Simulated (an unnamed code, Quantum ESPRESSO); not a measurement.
**Rh (Fm-3m): electron–phonon coupling with Quantum ESPRESSO**

Wanted: phonons, linewidths and couplings of Rh (Fm-3m) from a second program. The first relaxation steps of the session are not shown, so no cell shown is the starting entry, unless a step says so.

Method: DFT PBE, scalar-relativistic, plane waves, PAW, in the first sound run; inputs show where later runs differ, in the unnamed code and Quantum ESPRESSO 7.5.

### 1. The cell after earlier relaxation steps

Symmetry: Fm-3m, No. 225, cubic system. Conventional cell: a = 3.836 Å, b = 3.836 Å, c = 3.836 Å, α = 90.00°, β = 90.00°, γ = 90.00°. Nearest to Rh lie 12 Rh at 2.71 Å.

### 2. Relaxation

The structure is brought to rest under this functional. Earlier relaxation steps are not shown.

The input, input.yaml:

```yaml
crystal:
  lattice:
    - [0.0, 1.9178870363, 1.9178870363]
    - [1.9178870363, 0.0, 1.9178870363]
    - [1.9178870363, 1.9178870363, 0.0]
  atoms:
    - { symbol: Rh, position: [0.0, 0.0, 0.0] }
kpoints:
  mp_grid: { grid: [14, 14, 14] }
hamiltonian:
  xc: pbe
scf:
  occupations: { method: gaussian, width: 0.1 }
output:
  forces: true
  stress: true
  eigenvalues: true
relax:
  adjacent_minimum: "off"
  f_tol: 0.005
  max_steps: 80
  cell: { stress_tol: 0.05 }
```

On the command line:

```
> dft run input.yaml --threads 4 --pin off --max-ram 8192MiB --backend cpu --events-out ev --progress --plain --runs-dir out
```

Numbers of over 12 decimals in the logs are rounded to 6 here.

The log of the run:

```text
[the first part of the log is left out]
  E_local      = -1590.040048  (includes V_loc(G=0)·N_el)
  E_nonlocal   = 354.601957
  E_hartree    = 558.952185
  E_xc         = -221.766486
  E_vxc        = -278.388612  (∫ρ·V_xc dr)
  E_paw        = -3586.893405  (= ΣΔE_a)
  E_vpaw       = -271.071588  (= ΣTr[D̂ρ^β])
  E_aug_tail   = 0.000885  (compensation charges beyond the density's cutoff)
  E_ewald      = -2490.629789
  E_smearing   = -0.006753  (= −TS)
  E_closure    = 0.000000  (closes the sum)
  Σ components = -6402.892384   (vs F -6402.892384, Δ=0.00e0)
--- Forces (eV/Å), atoms counted from 1 ---
  atom   1  Rh    -0.00000000     0.00000000     0.00000000
  max |Σ_I F_I| component: 7.40e-32 eV/Å
--- Stress (GPa, compression-positive) ---
       -0.007502      -0.000000      -0.000000
       -0.000000      -0.007502       0.000000
       -0.000000       0.000000      -0.007502
  P = ⅓ Tr σ = -0.0075 GPa (-0.075 kbar)
--- Band table (eV; the first three rows and the last of 104) ---
  k-point 0: bands = ["-57.0223", "-24.5184", "-24.5184", "-24.5184", "13.9733", "18.8079", "18.8079", "18.8079", "20.8244", "20.8244", "37.6010", "42.8204", "42.8204"]
  k-point 1: bands = ["-57.0172", "-24.5532", "-24.5232", "-24.5232", "14.1739", "18.7221", "18.8850", "18.8850", "20.7829", "20.7829", "37.8791", "41.8077", "43.1067"]
  k-point 2: bands = ["-57.0030", "-24.6500", "-24.5364", "-24.5364", "14.7303", "18.5377", "19.0635", "19.0635", "20.7216", "20.7216", "38.5426", "39.8944", "43.9179"]
  k-point 103: bands = ["-56.8854", "-25.0102", "-24.9232", "-24.7756", "16.8385", "17.5664", "18.7123", "20.7367", "22.7431", "30.2689", "32.1575", "32.8496", "34.2461"]
--- Relaxed structure (3 steps of the walk, 3 accepted, 1 SCFs on fresh bases) ---
  F+E_penalty+E_count = -6402.89238421 eV   max|allowed force component| = 0.000e0 eV/Å   (the final SCF, on the basis selected at the relaxed cell)
  cell:  # Å, volume = 14.0492 Å³
    - [0, 1.915167, 1.915167]
    - [1.915167, 0, 1.915167]
    - [1.915167, 1.915167, 0]
  atoms:
    - { symbol: Rh, position: [0.0, 0.0, 0.0] }
```

Elapsed: 1.8 s, on 4 threads of Arm Neoverse V1, shared host; peak memory 0.28 GiB; 5.8 s of CPU time.

Relaxation path:

```
step  energy less that of the first step (eV)  largest force component (eV/Å)  pressure (GPa)  volume (Å³)
   1                                   0.0000                          0.0000           -1.09        14.11
   2                                  -0.0001                          0.0000            0.95        14.00
   3                                  -0.0002                          0.0000           -0.01        14.05
   4                                  -0.0002                          0.0000           -0.01        14.05
```

The log counts 1 steps on a newly chosen plane-wave basis, not all of them marked here; energy and pressure can jump at such steps.

```
conventional cell, symmetrised  before  after  change
                         a (Å)   3.836  3.830  -0.1 %
                         b (Å)   3.836  3.830  -0.1 %
                         c (Å)   3.836  3.830  -0.1 %
              volume (Å³/atom)   14.11  14.05  -0.4 %
```

The relaxed structure:

```xyz
1
Lattice="0.0000 1.9152 1.9152 1.9152 0.0000 1.9152 1.9152 1.9152 0.0000" Properties=species:S:1:pos:R:3 pbc="T T T"
Rh    0.0000    0.0000    0.0000
```

This step gave:

```yaml
pressure: -0.007502 GPa
volume_per_atom: 14.05 Å³
metallic_on_mesh: yes
gap_on_the_k_mesh: 0 eV
```

The largest force is now zero by symmetry and the largest stress component 0.0075 GPa.

### 3. Second program, ground state

ph.x needs a tightly converged ground state on the same k mesh; the cell is that of the step before.

This step: DFT PBE, scalar-relativistic, plane waves, GBRV ultrasoft pseudopotentials (Quantum ESPRESSO 7.5).

The input, pw.in:

```
 &control
    calculation='scf',
    prefix='x',
    outdir='./tmp',
    pseudo_dir='./pseudo',
    tprnfor=.true.,
    tstress=.true.,
 /
 &system
    ibrav=0,
    nat=1,
    ntyp=1,
    ecutwfc=45.0,
    ecutrho=360.0,
    occupations='smearing',
    smearing='fd',
    degauss=0.00734986,
    nbnd=15,
 /
 &electrons
    conv_thr=1.0d-11,
    mixing_beta=0.5,
 /
ATOMIC_SPECIES
 Rh    102.9055  Rh.upf
CELL_PARAMETERS angstrom
     0.000000000    1.915167435    1.915167435
     1.915167435    0.000000000    1.915167435
     1.915167435    1.915167435    0.000000000
ATOMIC_POSITIONS crystal
 Rh     0.000000000   0.000000000   0.000000000
K_POINTS automatic
 15 15 15 0 0 0
```

On the command line:

```
> OMP_NUM_THREADS=1 mpirun -n 4 pw.x -nk 4 -in pw.in > pw.x.log
```

The log of the run:

```text
Program PWSCF v.7.5

     This program is part of the open-source Quantum ESPRESSO suite
     for quantum simulation of materials; please cite
         "P. Giannozzi et al., J. Phys.:Condens. Matter 21 395502 (2009);
         "P. Giannozzi et al., J. Phys.:Condens. Matter 29 465901 (2017);
         "P. Giannozzi et al., J. Chem. Phys. 152 154105 (2020);
     in publications or presentations arising from this work. More details at

     Message from routine setup:
     using ibrav=0 with symmetry is DISCOURAGED, use correct ibrav instead

     G-vector sticks info
     --------------------
     sticks:   dense  smooth     PW     G-vecs:    dense   smooth      PW
     Sum         649     313    109                10969     3839     749

     Using Slab Decomposition

     bravais-lattice index     =            0
     lattice parameter (alat)  =       5.1182  a.u.
     unit-cell volume          =      94.8084 (a.u.)^3
     number of atoms/cell      =            1
     number of atomic types    =            1
     number of electrons       =        15.00
     number of Kohn-Sham states=           15
     kinetic-energy cutoff     =      45.0000  Ry
     charge density cutoff     =     360.0000  Ry
     scf convergence threshold =      1.0E-11
     mixing beta               =       0.5000
     number of iterations used =            8  plain     mixing
     Exchange-correlation=  SLA  PW   PBX  PBC
                           (   1   4   3   4   0   0   0)

     celldm(1)=   5.118240  celldm(2)=   0.000000  celldm(3)=   0.000000
     celldm(4)=   0.000000  celldm(5)=   0.000000  celldm(6)=   0.000000

     crystal axes: (cart. coord. in units of alat)
               a(1) = (   0.000000   0.707107   0.707107 )
               a(2) = (   0.707107   0.000000   0.707107 )
               a(3) = (   0.707107   0.707107   0.000000 )

     reciprocal axes: (cart. coord. in units 2 pi/alat)
               b(1) = ( -0.707107  0.707107  0.707107 )
               b(2) = (  0.707107 -0.707107  0.707107 )
               b(3) = (  0.707107  0.707107 -0.707107 )

     PseudoPot. # 1 for Rh read from file:
     ./pseudo/Rh.upf
     Pseudo is Ultrasoft + core correction, Zval = 15.0
     Using radial grid of  969 points,  7 beta functions with:
                l(1) =   0
                l(2) =   0
                l(3) =   1
                l(4) =   1
                l(5) =   2
                l(6) =   2
                l(7) =   2
     Q(r) pseudized with  8 coefficients,  rinner =    1.200   1.200   1.200
                                                       1.200   1.200

     atomic species   valence    mass     pseudopotential
     Rh               15.00   102.90550     Rh( 1.00)

     48 Sym. Ops., with inversion, found

   Cartesian axes

     site n.     atom                  positions (alat units)
         1        Rh     tau(   1) = (   0.0000000   0.0000000   0.0000000  )

     number of k points=   120  Fermi-Dirac smearing, width (Ry)=  0.0073

     Number of k-points >= 100: set verbosity='high' to print them.

     Dense  grid:    10969 G-vectors     FFT dimensions: (  32,  32,  32)

     Smooth grid:     3839 G-vectors     FFT dimensions: (  24,  24,  24)

     Initial potential from superposition of free atoms

     starting charge      14.4999, renormalised to      15.0000

     negative rho (up, down):  5.729E-02 0.000E+00
     Starting wfcs are   12 randomized atomic wfcs +    3 random wfcs

     Self-consistent Calculation

     iteration #  1     ecut=    45.00 Ry     beta= 0.50
     Davidson diagonalization with overlap
     ethr =  1.00E-02,  avg # of iterations =  4.8

     negative rho (up, down):  5.939E-02 0.000E+00

     total energy              =    -171.04754627 Ry
     estimated scf accuracy    <       0.55567332 Ry

     iteration #  2     ecut=    45.00 Ry     beta= 0.50
     Davidson diagonalization with overlap
     ethr =  3.70E-03,  avg # of iterations =  2.0

     negative rho (up, down):  5.918E-02 0.000E+00

     total energy              =    -171.19550851 Ry
     estimated scf accuracy    <       0.03625660 Ry

     iteration #  3     ecut=    45.00 Ry     beta= 0.50
     Davidson diagonalization with overlap
     ethr =  2.42E-04,  avg # of iterations =  1.9

     negative rho (up, down):  5.922E-02 0.000E+00

     total energy              =    -171.20351539 Ry
     estimated scf accuracy    <       0.00042055 Ry

     iteration #  4     ecut=    45.00 Ry     beta= 0.50
     Davidson diagonalization with overlap
     ethr =  2.80E-06,  avg # of iterations =  4.4

     negative rho (up, down):  5.920E-02 0.000E+00

     total energy              =    -171.20357543 Ry
     estimated scf accuracy    <       0.00001399 Ry

     iteration #  5     ecut=    45.00 Ry     beta= 0.50
     Davidson diagonalization with overlap
     ethr =  9.33E-08,  avg # of iterations =  1.9

     negative rho (up, down):  5.920E-02 0.000E+00

     total energy              =    -171.20357884 Ry
     estimated scf accuracy    <       0.00000027 Ry

     iteration #  6     ecut=    45.00 Ry     beta= 0.50
     Davidson diagonalization with overlap
     ethr =  1.82E-09,  avg # of iterations =  2.1

     negative rho (up, down):  5.920E-02 0.000E+00

     total energy              =    -171.20357889 Ry
     estimated scf accuracy    <       0.00000004 Ry

     iteration #  7     ecut=    45.00 Ry     beta= 0.50
     Davidson diagonalization with overlap
     ethr =  2.74E-10,  avg # of iterations =  1.8

     negative rho (up, down):  5.920E-02 0.000E+00

     total energy              =    -171.20357890 Ry
     estimated scf accuracy    <          2.2E-10 Ry

     iteration #  8     ecut=    45.00 Ry     beta= 0.50
     Davidson diagonalization with overlap
     ethr =  1.48E-12,  avg # of iterations =  3.0

     negative rho (up, down):  5.920E-02 0.000E+00

     total energy              =    -171.20357890 Ry
     estimated scf accuracy    <          1.9E-11 Ry

     iteration #  9     ecut=    45.00 Ry     beta= 0.50
     Davidson diagonalization with overlap
     ethr =  1.26E-13,  avg # of iterations =  1.5

     negative rho (up, down):  5.920E-02 0.000E+00

     End of self-consistent calculation

     Number of k-points >= 100: set verbosity='high' to print the bands.

     the Fermi energy is    20.7905 ev

!    total energy              =    -171.20357890 Ry
     estimated scf accuracy    <          2.9E-12 Ry
     smearing contrib. (-TS)   =      -0.00336781 Ry
     internal energy E=F+TS    =    -171.20021110 Ry

     The total energy is F=E-TS. E is the sum of the following terms:
     one-electron contribution =     -24.17210735 Ry
     hartree contribution      =      25.43001921 Ry
     xc contribution           =     -29.93898648 Ry
     ewald contribution        =    -142.51913647 Ry

     convergence has been achieved in   9 iterations

     negative rho (up, down):  5.920E-02 0.000E+00

     Forces acting on atoms (cartesian axes, Ry/au):

     atom    1 type  1   force =     0.00000000    0.00000000    0.00000000

     Total force =     0.000000     Total SCF correction =     0.000000

     Computing stress (Cartesian axis) and pressure

     negative rho (up, down):  5.920E-02 0.000E+00
          total   stress  (Ry/bohr**3)                   (kbar)     P=        8.17
   0.00005553   0.00000000   0.00000000            8.17        0.00        0.00
   0.00000000   0.00005553  -0.00000000            0.00        8.17       -0.00
   0.00000000   0.00000000   0.00005553            0.00        0.00        8.17

     Writing all to output data dir ./tmp/x.save/ :
     XML data file, charge density, pseudopotentials, collected wavefunctions

   JOB DONE.
```

Numbers from this step:

```
pressure : 0.8170 GPa
```

With these potentials, mesh and smearing the cell is at 0.82 GPa.

(Continued in part 2 of 5.)

[Logs are printed without paths, hosts, clocks, repeated set-up lines and the standing remarks that a program may print on its own settings, such as how far it seeks lower states.]

[Hosts, paths, dates, database ids (printed as entryN), source tags and the programs' standing remarks are cut or masked in the printed files.]
